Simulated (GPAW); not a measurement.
# Settings that the conductance of CO in line between two W chains needs

How do the numerical settings move the conductance of CO in line between two W chains?

Program: GPAW 26.7.0. Level of theory: GPAW LCAO, PAW setups; Landauer transmission from Green's functions with principal layers (ASE), zero bias. Results are calculated unless marked as measured.

### Step 1. The starting structure

The cell holds 16 atoms: 14 W, 1 C and 1 O. Its edges and angles: a = 9.000 Å, b = 9.000 Å, c = 33.796 Å, α = 90.0°, β = 90.0°, γ = 90.0°. Regions: left lead, 7 atoms (7 W); channel, 2 atoms (1 C and 1 O); right lead, 7 atoms (7 W). Vacuum lies along a and b. The structure is stacked along c, and the current runs across the ab planes.

As a file:

```cif
data_structure
_symmetry_space_group_name_H-M 'P 1'
_symmetry_Int_Tables_number 1
_cell_length_a 9.0000
_cell_length_b 9.0000
_cell_length_c 33.7957
_cell_angle_alpha 90.000
_cell_angle_beta 90.000
_cell_angle_gamma 90.000
_cell_volume 2737.45
loop_
_atom_site_label
_atom_site_type_symbol
_atom_site_fract_x
_atom_site_fract_y
_atom_site_fract_z
_atom_site_occupancy
W1 W 0.50000 0.50000 0.03329 1
W2 W 0.50000 0.50000 0.09986 1
W3 W 0.50000 0.50000 0.16644 1
W4 W 0.50000 0.50000 0.23302 1
W5 W 0.50000 0.50000 0.29959 1
W6 W 0.50000 0.50000 0.36617 1
W7 W 0.50000 0.50000 0.43275 1
C8 C 0.50000 0.50000 0.48447 1
O9 O 0.50000 0.50000 0.51879 1
W10 W 0.50000 0.50000 0.56725 1
W11 W 0.50000 0.50000 0.63383 1
W12 W 0.50000 0.50000 0.70041 1
W13 W 0.50000 0.50000 0.76698 1
W14 W 0.50000 0.50000 0.83356 1
W15 W 0.50000 0.50000 0.90014 1
W16 W 0.50000 0.50000 0.96671 1
```

### Step 2. The reference run

All settings start at ordinary values; they are then varied in turn, with meshes following the cell where its length changes.

run.py reads:

```python
import json
import numpy as np
from ase import Atoms
from ase.transport.calculators import TransportCalculator
from gpaw import GPAW, FermiDirac
from gpaw.lcao.tools import get_lcao_hamiltonian
from scipy.linalg import eigh

# The junction with lead layers at both ends, along the third cell vector
device = Atoms(
    ['W', 'W', 'W', 'W', 'W', 'W', 'W', 'C', 'O', 'W', 'W', 'W', 'W', 'W', 'W', 'W'],
    positions=[
        [4.50000, 4.50000, 1.12500],
        [4.50000, 4.50000, 3.37500],
        [4.50000, 4.50000, 5.62500],
        [4.50000, 4.50000, 7.87500],
        [4.50000, 4.50000, 10.12500],
        [4.50000, 4.50000, 12.37500],
        [4.50000, 4.50000, 14.62500],
        [4.50000, 4.50000, 16.37290],
        [4.50000, 4.50000, 17.53290],
        [4.50000, 4.50000, 19.17070],
        [4.50000, 4.50000, 21.42070],
        [4.50000, 4.50000, 23.67070],
        [4.50000, 4.50000, 25.92070],
        [4.50000, 4.50000, 28.17070],
        [4.50000, 4.50000, 30.42070],
        [4.50000, 4.50000, 32.67070]],
    cell=[[9.0, 0.0, 0.0], [0.0, 9.0, 0.0], [0.0, 0.0, 33.7957]],
    pbc=True)

# One principal layer of the lead: the first 5 atoms of the device
lead = Atoms(
    ['W', 'W', 'W', 'W', 'W'],
    positions=[
        [4.50000, 4.50000, 1.12500],
        [4.50000, 4.50000, 3.37500],
        [4.50000, 4.50000, 5.62500],
        [4.50000, 4.50000, 7.87500],
        [4.50000, 4.50000, 10.12500]],
    cell=[[9.0, 0.0, 0.0], [0.0, 9.0, 0.0], [0.0, 0.0, 11.25]],
    pbc=True)

settings = dict(mode='lcao', basis='dzp', xc='PBE', h=0.18,
                occupations=FermiDirac(0.1), maxiter=250,
                mixer=dict(beta=0.1, nmaxold=8, weight=100.0),
                convergence=dict(density=0.0001))
energies = np.arange(-2, 2 + 1e-9, 0.05)
eta = 0.0001
n1, n2 = 1, 1
# k and -k transmit alike, so half of the mesh across the current serves
mesh = [(i, j) for i in range(n1) for j in range(n2) if (i, j) <= (-i % n1, -j % n2)]
weights = np.array([1 if (i, j) == (-i % n1, -j % n2) else 2 for i, j in mesh]) / (n1 * n2)


def ground_state(atoms, size, txt):
    atoms.calc = GPAW(kpts={'size': size, 'gamma': True}, symmetry={'tolerance': 1e-3}, txt=txt, **settings)
    atoms.get_potential_energy()
    return atoms.calc.get_fermi_level()


def blocks(atoms, fermi, points, nz, cells):
    """H - E_F S and S between cell 0 and the cells above it, at each point across the current."""
    kz = np.arange(nz) / nz
    calc = atoms.calc.fixed_density(kpts=[(*k, z) for k in points for z in kz], symmetry='off', txt=None)
    H, S = get_lcao_hamiltonian(calc)
    H = (H - fermi * S).reshape(len(H), len(points), nz, *S.shape[1:])
    S = S.reshape(H.shape[1:])
    phases = [np.exp(-2j * np.pi * kz * R) / nz for R in cells]
    return [(np.einsum('skzij,z->ksij', H, p), np.einsum('kzij,z->kij', S, p)) for p in phases]


def pair(a, b):
    return np.block([[a, b], [b.T.conj(), a]])


def count_channels(h, s, cells, nk=240):
    """Half the number of times that the lead's bands cross each energy, unfolded to its shortest repeat."""
    b = len(h) // cells
    bands = []
    for k in (np.arange(nk + 1) + 0.5) / nk:
        hk, sk = h[:b, :b].copy(), s[:b, :b].copy()
        for R in range(1, cells):
            phase, block = np.exp(2j * np.pi * k * R), slice(R * b, (R + 1) * b)
            hk += h[:b, block] * phase + (h[:b, block] * phase).T.conj()
            sk += s[:b, block] * phase + (s[:b, block] * phase).T.conj()
        bands.append(eigh(hk, sk, eigvals_only=True))
    below = np.array(bands)[:, :, None] < energies
    return (below[1:] != below[:-1]).sum((0, 1)) / 2


fermi_lead = ground_state(lead, (1, 1, 10), 'lead.txt')
fermi_device = ground_state(device, (1, 1, 3), 'device.txt')
T, channels, eigen, tail, misfit, shifts = [], [], [], 0.0, 0.0, []
for first in range(0, len(mesh), 434):
    points = [(i / n1, j / n2) for i, j in mesh[first:first + 434]]
    (H0k, S0k), (H1k, S1k), (H2k, _) = blocks(lead, fermi_lead, points, 5, range(3))
    [(Hk, Sk)] = blocks(device, fermi_device, points, 2, [0])
    tail = max(tail, abs(H2k).max())
    for H0, S0, H1, S1, H, S in zip(H0k, S0k, H1k, S1k, Hk, Sk):
        n = len(S0)
        # Shift the lead onto the potential of the device's first layer
        shift = ((H[:, 0, 0] - H0[:, 0, 0]) / S0[0, 0]).real.mean()
        shifts.append(shift)
        misfit = max(misfit, abs(H[:, :n, :n] - H0 - shift * S0).max())
        Tk, Ck, Ek = [], [], []
        for s in range(len(H)):
            t = s % len(H0)  # a lead without moments serves both spins
            h1, s1 = pair(H0[t] + shift * S0, H1[t] + shift * S1), pair(S0, S1)
            leads = dict(h1=h1, s1=s1, energies=energies, eta=eta, eta1=eta, eta2=eta)
            calc = TransportCalculator(h=H[s], s=S, eigenchannels=0, **leads)
            Tk.append(calc.get_transmission())
            Ck.append(count_channels(h1, s1, 10))
        T.append(Tk)
        channels.append(Ck)
        eigen.append(Ek)
T, channels = np.array(T), np.array(channels)
mean, open_channels = np.einsum('kse,k->se', T, weights), np.einsum('kse,k->se', channels, weights)

print(f'basis functions: device {len(S)}, principal layer {n}')
print(f'Fermi level: lead {fermi_lead:.4f} eV, device {fermi_device:.4f} eV; lead shifted by {np.mean(shifts):.4f} eV')
print(f'largest coupling past the next layer {tail:.2e} eV, largest misfit of the first layer {misfit:.3f} eV')
print('  E-E_F (eV)   ' + 'T (one spin)  channels')
for e, t, c in zip(energies, mean.T, open_channels.T):
    print(f'{e:10.3f}  ', *[f'{x:11.4e}' for x in t], *[f'{x:9.4f}' for x in c])

kT = 8.617333e-5 * 200
fine = np.linspace(energies[0], energies[-1], 4001)
both = np.exp(np.interp(fine, energies, np.log(np.maximum(mean.sum(0) * 2 / len(mean), 1e-30))))
fermi = lambda mu: 1 / (1 + np.exp(np.clip((fine - mu) / kT, -200, 200)))
slope = fermi(0) * (1 - fermi(0)) / kT
G = np.trapezoid(both * slope, fine) / 2
seebeck = -np.trapezoid(both * slope * fine, fine) / (2 * G * 200) * 1e6
print(f'conductance at 200 K: {G:.5g} G0 a cell; thermopower {seebeck:.4g} uV/K')
bias = [0.1, 0.2, 0.5, 1.0, 1.5, 2.0]
current = [38.74 * np.trapezoid(both * (fermi(V / 2) - fermi(-V / 2)), fine) for V in bias]
for V, I in zip(bias, current):
    print(f'current from the zero-bias T(E) at {V} V: {I:.5g} uA')
zero = abs(energies).argmin()
json.dump(dict(energies=energies.tolist(), T=mean.tolist(), channels=open_channels.tolist(), G=G, seebeck=seebeck,
               bias=bias, current=current, tail=tail, misfit=misfit, shift=np.mean(shifts), n_device=len(S), n_lead=n,
               fermi=[fermi_lead, fermi_device], energy=device.get_potential_energy(),
               moments=device.get_magnetic_moments().tolist(), mesh=mesh, weights=weights.tolist(),
               T_k=T[:, :, zero].tolist(), eigen=np.array(eigen[0]).tolist()), open('result.json', 'w'))
```

Command:

```console
$ OMP_NUM_THREADS=1 OPENBLAS_NUM_THREADS=2 python run.py
```

The log of the run:

```text
basis functions: device 432, principal layer 145
Fermi level: lead -2.6611 eV, device -2.7000 eV; lead shifted by 0.0100 eV
largest coupling past the next layer 7.88e-06 eV, largest misfit of the first layer 0.104 eV
  E-E_F (eV)   T (one spin)  [channel counts left out]
    -2.000    1.5689e+00
    -1.950    1.5782e+00
    -1.900    1.5873e+00
    -1.850    1.5960e+00
    -1.800    1.6043e+00
    -1.750    1.6122e+00
    -1.700    1.6195e+00
    -1.650    1.6264e+00
    -1.600    1.6328e+00
    -1.550    1.6388e+00
    -1.500    1.6445e+00
    -1.450    1.6499e+00
    -1.400    1.6553e+00
    -1.350    1.6606e+00
    -1.300    1.6662e+00
    -1.250    1.6719e+00
[...]
1.650    1.5852e+00
     1.700    1.3557e+00
     1.750    5.6143e-02
     1.800    5.5284e-02
     1.850    5.4365e-02
     1.900    5.3425e-02
     1.950    5.2426e-02
     2.000    5.1338e-02
conductance at 200 K: 1.7838 G0 a cell; thermopower 0.1716 uV/K
current from the zero-bias T(E) at 0.1 V: 13.82 uA
current from the zero-bias T(E) at 0.2 V: 27.635 uA
current from the zero-bias T(E) at 0.5 V: 68.997 uA
current from the zero-bias T(E) at 1.0 V: 137.4 uA
current from the zero-bias T(E) at 1.5 V: 204.8 uA
current from the zero-bias T(E) at 2.0 V: 271.06 uA
```

The job ended after 3.6 min (2 threads of Intel Xeon 6975P-C (Granite Rapids), shared host; peak memory 2 GiB).

Numbers from this step:

```
conductance                                    : 1.784 G₀
largest coupling past the next principal layer : 7.88e-6 eV
largest misfit of the first principal layer    : 0.1042 eV
shift that aligns the lead                     : 0.01004 eV
basis functions of the junction                : 432
basis functions of a principal layer           : 145
transmission at the Fermi level (one spin)     : 1.784
```

One spin. Transmission, zone mean against energy, zero at the Fermi level:

energy (eV), transmission, zone mean and a bar:
```
    -2.00       1.57 ##########################
    -1.85       1.60 ###########################
    -1.70       1.62 ###########################
    -1.60       1.63 ###########################
    -1.45       1.65 ############################
    -1.30       1.67 ############################
    -1.15       1.68 ############################
    -1.05       1.70 ############################
    -0.90       1.72 #############################
    -0.75       1.74 #############################
    -0.60       1.76 ##############################
    -0.50       1.78 ##############################
    -0.35       1.79 ##############################
    -0.20       1.79 ##############################
    -0.05       1.79 ##############################
     0.00       1.78 ##############################
     0.05       1.78 ##############################
     0.20       1.77 ##############################
     0.35       1.75 #############################
     0.50       1.73 #############################
     0.60       1.72 #############################
     0.75       1.71 #############################
     0.90       1.69 ############################
     1.05       1.68 ############################
     1.15       1.67 ############################
     1.30       1.65 ############################
     1.45       1.62 ###########################
     1.60       1.59 ###########################
     1.70       1.36 ######################
     1.85       0.05 
     2.00       0.05
```

Not self-consistent under bias; the bias window is split evenly. Current through one cell, from the zero-bias transmission against bias:

| bias (V) | current through one cell, from the zero-bias transmission (μA) |
| --- | --- |
| 0.100 | 13.8 |
| 0.200 | 27.6 |
| 0.500 | 69.0 |
| 1.000 | 137 |
| 1.500 | 205 |
| 2.000 | 271 |

Couplings past the next layer reach 7.9e-6 eV, small enough to drop; the matrix elements of the cell's first layer differ from the bulk lead's by up to 0.10 eV. That layer keeps its own values in the calculation, and only beyond it is the lead taken as perfect. The Fermi levels of lead and junction count from different zeros of potential, one for each periodic cell; with both set to zero, the small remaining shift is what aligns them. Without spin-orbit coupling, which is large for these atoms, channel counts and T are those of the scalar-relativistic bands. By hand: G = 1.784 × 77.48 μS = 138 μS, a resistance of 7.24 kΩ; at 0.1 V a linear junction would pass 13.8 μA, and the integral over the bias window gives 13.8 μA.

### Step 3. Grid spacing: h = 0.3

The real-space grid carries density and potential; a coarse one breaks translation symmetry along the lead and scatters electrons that should pass.

run.py: that of step 2 with these lines changed.

```diff
@@ -43,3 +43,3 @@
 
-settings = dict(mode='lcao', basis='dzp', xc='PBE', h=0.18,
+settings = dict(mode='lcao', basis='dzp', xc='PBE', h=0.3,
                 occupations=FermiDirac(0.1), maxiter=250,
```

The log of the run:

```text
basis functions: device 432, principal layer 145
Fermi level: lead -2.6589 eV, device -2.6990 eV; lead shifted by 0.0101 eV
largest coupling past the next layer 7.88e-06 eV, largest misfit of the first layer 0.103 eV
  E-E_F (eV)   T (one spin)  [channel counts left out]
    -2.000    1.5746e+00
    -1.950    1.5839e+00
    -1.900    1.5928e+00
    -1.850    1.6015e+00
    -1.800    1.6098e+00
    -1.750    1.6176e+00
    -1.700    1.6252e+00
    -1.650    1.6315e+00
    -1.600    1.6381e+00
    -1.550    1.6441e+00
    -1.500    1.6497e+00
    -1.450    1.6552e+00
    -1.400    1.6605e+00
    -1.350    1.6658e+00
    -1.300    1.6709e+00
    -1.250    1.6770e+00
[...]
1.650    1.6081e+00
     1.700    1.3230e+00
     1.750    5.3506e-02
     1.800    5.2663e-02
     1.850    5.1755e-02
     1.900    5.0819e-02
     1.950    4.9827e-02
     2.000    4.8745e-02
conductance at 200 K: 1.7869 G0 a cell; thermopower 0.1721 uV/K
current from the zero-bias T(E) at 0.1 V: 13.844 uA
current from the zero-bias T(E) at 0.2 V: 27.683 uA
current from the zero-bias T(E) at 0.5 V: 69.121 uA
current from the zero-bias T(E) at 1.0 V: 137.66 uA
current from the zero-bias T(E) at 1.5 V: 205.23 uA
current from the zero-bias T(E) at 2.0 V: 271.69 uA
```

It took 73 s on 2 threads; peak memory 0.69 GiB.

Numbers from this step:

| Property | Result |
| --- | --- |
| conductance | 1.787 G₀ |
| largest misfit of the first principal layer | 0.1031 eV |
| shift that aligns the lead | 0.01013 eV |
| transmission at the Fermi level (one spin) | 1.787 |

One spin. The transmission, zone mean by energy, zero at the Fermi level:

```
energy (eV)  transmission, zone mean
     -2.000                     1.57
     -1.800                     1.61
     -1.600                     1.64
     -1.400                     1.66
     -1.200                     1.68
     -1.000                     1.71
     -0.800                     1.74
     -0.600                     1.77
     -0.400                     1.79
     -0.200                     1.79
      0.000                     1.79
      0.200                     1.77
      0.400                     1.75
      0.600                     1.73
      0.800                     1.71
      1.000                     1.69
      1.200                     1.68
      1.400                     1.64
      1.600                     1.61
      1.800                   0.0527
      2.000                   0.0487
```

Not self-consistent under bias; the bias window is split evenly. The current through one cell, from the zero-bias transmission by bias:

```
bias (V)  current through one cell, from the zero-bias transmission (μA)
   0.100                                                            13.8
   0.200                                                            27.7
   0.500                                                            69.1
   1.000                                                             138
   1.500                                                             205
   2.000                                                             272
```

The conductance equals that of the base run to 0.2 %.

### Step 4. Grid spacing: h = 0.26

run.py: that of step 3 with these lines changed.

```diff
@@ -43,3 +43,3 @@
 
-settings = dict(mode='lcao', basis='dzp', xc='PBE', h=0.3,
+settings = dict(mode='lcao', basis='dzp', xc='PBE', h=0.26,
                 occupations=FermiDirac(0.1), maxiter=250,
```

The log of the run:

```text
basis functions: device 432, principal layer 145
Fermi level: lead -2.6605 eV, device -2.6997 eV; lead shifted by 0.0107 eV
largest coupling past the next layer 7.88e-06 eV, largest misfit of the first layer 0.107 eV
  E-E_F (eV)   T (one spin)  [channel counts left out]
    -2.000    1.5695e+00
    -1.950    1.5787e+00
    -1.900    1.5877e+00
    -1.850    1.5964e+00
    -1.800    1.6047e+00
    -1.750    1.6124e+00
    -1.700    1.6197e+00
    -1.650    1.6266e+00
    -1.600    1.6328e+00
    -1.550    1.6387e+00
    -1.500    1.6442e+00
    -1.450    1.6495e+00
    -1.400    1.6547e+00
    -1.350    1.6600e+00
    -1.300    1.6654e+00
    -1.250    1.6711e+00
[...]
1.650    1.5768e+00
     1.700    1.3276e+00
     1.750    5.6676e-02
     1.800    5.5804e-02
     1.850    5.4874e-02
     1.900    5.3920e-02
     1.950    5.2908e-02
     2.000    5.1807e-02
conductance at 200 K: 1.7839 G0 a cell; thermopower 0.1742 uV/K
current from the zero-bias T(E) at 0.1 V: 13.821 uA
current from the zero-bias T(E) at 0.2 V: 27.637 uA
current from the zero-bias T(E) at 0.5 V: 69.003 uA
current from the zero-bias T(E) at 1.0 V: 137.41 uA
current from the zero-bias T(E) at 1.5 V: 204.81 uA
current from the zero-bias T(E) at 2.0 V: 271.06 uA
```

Run time: 100 s. Hardware: 2 threads; peak memory 0.92 GiB.

Numbers from this step:

```yaml
conductance: 1.784 G₀
largest_misfit_of_the_first_principal_layer: 0.1074 eV
shift_that_aligns_the_lead: 0.01068 eV
transmission_at_the_fermi_level_one_spin: 1.784
```

One spin. Transmission, zone mean against energy, zero at the Fermi level:

energy (eV), transmission, zone mean and a bar:
```
    -2.00       1.57 ##########################
    -1.85       1.60 ###########################
    -1.70       1.62 ###########################
    -1.60       1.63 ###########################
    -1.45       1.65 ############################
    -1.30       1.67 ############################
    -1.15       1.68 ############################
    -1.05       1.70 ############################
    -0.90       1.72 #############################
    -0.75       1.74 #############################
    -0.60       1.77 ##############################
    -0.50       1.78 ##############################
    -0.35       1.79 ##############################
    -0.20       1.79 ##############################
    -0.05       1.79 ##############################
     0.00       1.78 ##############################
     0.05       1.78 ##############################
     0.20       1.77 ##############################
     0.35       1.75 #############################
     0.50       1.73 #############################
     0.60       1.72 #############################
     0.75       1.71 #############################
     0.90       1.69 ############################
     1.05       1.68 ############################
     1.15       1.67 ############################
     1.30       1.65 ############################
     1.45       1.62 ###########################
     1.55       1.60 ###########################
     1.60       1.59 ###########################
     1.70       1.33 ######################
     1.85       0.05 
     2.00       0.05
```

Not self-consistent under bias; the bias window is split evenly. Current through one cell, from the zero-bias transmission against bias:

| bias (V) | current through one cell, from the zero-bias transmission (μA) |
| --- | --- |
| 0.100 | 13.8 |
| 0.200 | 27.6 |
| 0.500 | 69.0 |
| 1.000 | 137 |
| 1.500 | 205 |
| 2.000 | 271 |

The conductance equals that of the base run to 0.2 %.

### Step 5. Varying the grid spacing

run.py: that of step 4 with these lines changed.

```diff
@@ -43,3 +43,3 @@
 
-settings = dict(mode='lcao', basis='dzp', xc='PBE', h=0.26,
+settings = dict(mode='lcao', basis='dzp', xc='PBE', h=0.22,
                 occupations=FermiDirac(0.1), maxiter=250,
```

The log of the run:

```text
basis functions: device 432, principal layer 145
Fermi level: lead -2.6606 eV, device -2.7001 eV; lead shifted by 0.0085 eV
largest coupling past the next layer 7.88e-06 eV, largest misfit of the first layer 0.105 eV
  E-E_F (eV)   T (one spin)  [channel counts left out]
    -2.000    1.5720e+00
    -1.950    1.5811e+00
    -1.900    1.5900e+00
[...]
1.950    5.2488e-02
     2.000    5.1397e-02
conductance at 200 K: 1.7854 G0 a cell; thermopower 0.1702 uV/K
current from the zero-bias T(E) at 0.1 V: 13.833 uA
current from the zero-bias T(E) at 0.2 V: 27.66 uA
current from the zero-bias T(E) at 0.5 V: 69.056 uA
current from the zero-bias T(E) at 1.0 V: 137.52 uA
current from the zero-bias T(E) at 1.5 V: 204.99 uA
current from the zero-bias T(E) at 2.0 V: 271.32 uA
```

The job ended after 2.2 min (2 threads; peak memory 1.1 GiB).

The conductance equals that of the base run to 0.2 %.

(Part 1 of 5 ends here.)

[Logs are printed without paths, hosts, clocks, repeated set-up lines and the standing remarks that a program may print on its own settings, such as how far it seeks lower states.]

[Hosts, paths, dates, database ids (printed as entryN), source tags and the programs' standing remarks are cut or masked in the printed files.]
